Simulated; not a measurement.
# How fast states decay through Be2SnO4, part 2 of 2

A new crystal, Be2SnO4: structure, gap and complex bands. It is built by putting Be for Sr in the Sr2SnO4 structure of space group I4/mmm, with the volume rescaled by atomic radii. The parent structure comes from the Materials Project.

PBEsol DFT, plane waves, PAW files (the session's first sound run).

So far, gap on the k-mesh (eV): step 3 (the bulk crystal and its band edges) 0.212; step 4 (complex bands, plane (001), k-mesh 6×6×6) 0.207.

The structure was built from a prototype and need not be the compound's stable phase.

### Step 6. Band edges at another level

This step: PBEsol DFT, plane waves, JTH PAW files.

The edges again with JTH files, at the same atoms.

Contents of input.yaml:

```yaml
crystal:
  lattice:
    - [-2.0334039608, 2.0334039608, 4.6404996085]
    - [2.0334039608, -2.0334039608, 4.6404996085]
    - [2.0334039608, 2.0334039608, -4.6404996085]
  atoms:
    - { symbol: Be, position: [0.6394920932, 0.6394920932, 0.0] }
    - { symbol: Be, position: [0.3605079068, 0.3605079068, 0.0] }
    - { symbol: Sn, position: [0.0, 0.0, 0.0] }
    - { symbol: O, position: [0.7896162018, 0.7896162018, 0.0] }
    - { symbol: O, position: [0.2103837982, 0.2103837982, 0.0] }
    - { symbol: O, position: [0.5, 0.0, 0.5] }
    - { symbol: O, position: [0.0, 0.5, 0.5] }
kpoints:
  mp_grid: { grid: [10, 10, 10] }
  band_path: { path: [VBM, CBM], npoints: 30 }
scf:
  occupations: { method: fixed }
hamiltonian:
  xc: pbesol
  pseudopotentials: { kind: paw, source: jth }
output:
  eigenvalues: true
```

Launch:

```sh
> dft run input.yaml --threads 2 --pin off --max-ram 4096MiB --backend cpu --events-out ev --progress --plain --runs-dir out
```

Elapsed: 0.02 s, on 2 threads of Arm Neoverse V2, shared host; peak memory 0.036 GiB.

The input was rejected at the start.

The program's message: “Error: inconsistent input (hamiltonian.pseudopotentials.source, hamiltonian.xc, hamiltonian.pseudopotentials.xc_functional): this build's library has no table of `source: jth` for `kind: paw` and the …”

### Step 7. The same cell, other settings: output.transmission.temperature = 150.0

This step: PBEsol DFT, plane waves, PAW files; complex bands by layer matching along the plane's normal; changed: output.transmission.temperature = 150.0.

This run repeats an earlier one, its twin (the complex run, plane (001)), with one setting changed (output.transmission.temperature; files written aside). It is meant to test how the leads' temperature enters. Where the input is shown as a difference, that is against the step before, not the twin.

Contents of input.yaml:

```yaml
crystal:
  lattice:
    - [4.066807922, 0.0, 0.0]
    - [0.0, 4.066807922, 0.0]
    - [2.033403961, 2.033403961, 4.640499608]
  atoms:
    - { symbol: Be, position: [0.3605079068, 0.3605079068, 0.2789841864] }
    - { symbol: Be, position: [0.6394920932, 0.6394920932, 0.7210158136] }
    - { symbol: Sn, position: [0.0, 0.0, 0.0] }
    - { symbol: O, position: [0.2103837982, 0.2103837982, 0.5792324036] }
    - { symbol: O, position: [0.7896162018, 0.7896162018, 0.4207675964] }
    - { symbol: O, position: [0.0, 0.5, 0.0] }
    - { symbol: O, position: [0.5, 0.0, 0.0] }
kpoints:
  mp_grid: { grid: [6, 6, 6] }
scf:
  occupations: { method: fixed }
hamiltonian:
  xc: pbesol
output:
  eigenvalues: true
  transmission:
    leads: [[0, 0]]
    kpoints: [[0.0, 0.0], [-0.5, -0.5], [0.5, 0.0]]
    e_range: [-1.0, 1.21]
    de: 0.05
    temperature: 150.0
```

Elapsed: 10 s, on 2 threads; peak memory 0.44 GiB; 20 s of CPU time.

K parallel (0, 0); values up to 1.5 1/Å, a degenerate pair printed once or twice; energies at which all values exceed this have no row. The Im kz of the slowest decaying states by energy, zero at the highest filled level on the SCF mesh:

```csv
energy (eV),decay 1 (Å⁻¹),decay 2 (Å⁻¹),decay 3 (Å⁻¹),decay 4 (Å⁻¹)
-1.000,0.329,0.444,0.673,0.772
-0.900,0.332,0.465,0.672,0.784
-0.800,0.334,0.484,0.671,0.778
-0.650,0.332,0.509,0.669,0.736
-0.550,0.328,0.524,0.667,0.689
-0.450,0.322,0.537,0.606,0.665
-0.350,0.312,0.387,0.550,0.662
-0.250,0.298,0.454,0.561,0.659
-0.100,0.266,0.576,0.653,0.818
0.000,0.233,0.586,0.648,0.853
0.100,0.179,0.594,0.642,0.858
0.200,0.0502,0.602,0.635,0.862
0.300,0.610,0.626,0.865,1.17
0.450,0.608,0.620,0.870,1.15
0.550,0.011,0.590,0.626,0.872
0.650,0.299,0.561,0.631,0.875
0.750,0.480,0.636,0.877,1.10
0.850,0.517,0.641,0.878,1.08
1.000,0.561,0.647,0.880,1.05
1.100,0.586,0.651,0.882,1.03
1.200,0.609,0.654,0.882,1.01
```

K parallel (-0.5, -0.5); values up to 1.5 1/Å, a degenerate pair printed once or twice; energies at which all values exceed this have no row. The Im kz of the slowest decaying states by energy, zero at the highest filled level on the SCF mesh:

| energy (eV) | decay 1 (Å⁻¹) | decay 2 (Å⁻¹) | decay 3 (Å⁻¹) | decay 4 (Å⁻¹) |
| --- | --- | --- | --- | --- |
| -1.000 | 0.538 | 0.798 | 1.43 | - |
| -0.900 | 0.0432 | 0.546 | 0.774 | 1.45 |
| -0.800 | 0.0954 | 0.553 | 0.748 | 1.47 |
| -0.650 | 0.123 | 0.563 | 0.705 | 1.49 |
| -0.550 | 0.121 | 0.569 | 0.674 | - |
| -0.450 | 0.092 | 0.574 | 0.640 | - |
| -0.350 | 0.579 | 0.604 | - | - |
| -0.250 | 0.568 | 0.583 | - | - |
| -0.100 | 0.519 | 0.589 | - | - |
| 0.000 | 0.0258 | 0.494 | 0.592 | - |
| 0.100 | 0.281 | 0.476 | 0.595 | - |
| 0.200 | 0.382 | 0.465 | 0.598 | - |
| 0.300 | 0.451 | 0.458 | 0.600 | - |
| 0.450 | 0.452 | 0.525 | 0.603 | - |
| 0.550 | 0.451 | 0.562 | 0.604 | 1.50 |
| 0.650 | 0.450 | 0.592 | 0.605 | 1.49 |
| 0.750 | 0.449 | 0.606 | 0.618 | 1.48 |
| 0.850 | 0.449 | 0.607 | 0.640 | 1.48 |
| 1.000 | 0.449 | 0.607 | 0.667 | 1.47 |
| 1.100 | 0.449 | 0.607 | 0.682 | 1.46 |
| 1.200 | 0.448 | 0.607 | 0.696 | 1.46 |

K parallel (0.5, 0); values up to 1.5 1/Å, a degenerate pair printed once or twice; energies at which all values exceed this have no row. Table of Im kz of the slowest decaying states by energy, zero at the highest filled level on the SCF mesh:

```csv
energy (eV),decay 1 (Å⁻¹),decay 2 (Å⁻¹),decay 3 (Å⁻¹),decay 4 (Å⁻¹)
-1.000,0.0882,0.207,0.816,1.35
-0.850,0.365,0.845,1.32,-
-0.700,0.456,0.874,1.29,-
-0.550,0.128,0.522,0.906,1.25
-0.350,0.252,0.591,0.957,1.19
-0.200,0.307,0.634,1.02,1.13
-0.050,0.349,0.673,1.07,-
0.000,0.362,0.684,1.07,-
0.100,0.384,0.707,1.07,-
0.250,0.412,0.740,1.06,-
0.400,0.437,0.771,1.06,-
0.550,0.457,0.801,1.06,-
0.750,0.481,0.842,1.05,-
0.900,0.495,0.874,1.05,-
1.050,0.508,0.909,1.04,-
1.200,0.519,0.950,1.04,-
```

The temperature enters the conductance and not T(E) itself. No conductance was computed here for it to change.

### Step 8. What came out

| Property | Result |
| --- | --- |
| band gap | 0.211 eV |
| least decay constant at mid-gap, normal to (001) | 0.179 Å⁻¹ |
| least decay constant on a mesh, normal to (001) | 0.172 Å⁻¹ |

**Reading.** With PBEsol, the slowest decay at the wavevectors tried is κ = 0.179 Å⁻¹, normal to (001). Through such a film the transmission near mid-gap falls as exp(−2κd), a factor of ten every 6.4 Å. A free electron under a barrier of half the gap would need a mass of 1.2 mₑ to decay at this rate. The compound is made up by substitution; its stability against other phases and against distortions of the cell's symmetry was not tested. A semilocal functional narrows gaps, so real decay constants are likely larger.

[Logs are printed without paths, hosts, clocks, repeated set-up lines and the standing remarks that a program may print on its own settings, such as how far it seeks lower states.]

[Hosts, paths, dates, database ids (printed as entryN), source tags and the programs' standing remarks are cut or masked in the printed files.]

[New means built here by substitution; the compound itself may be known and measured.]
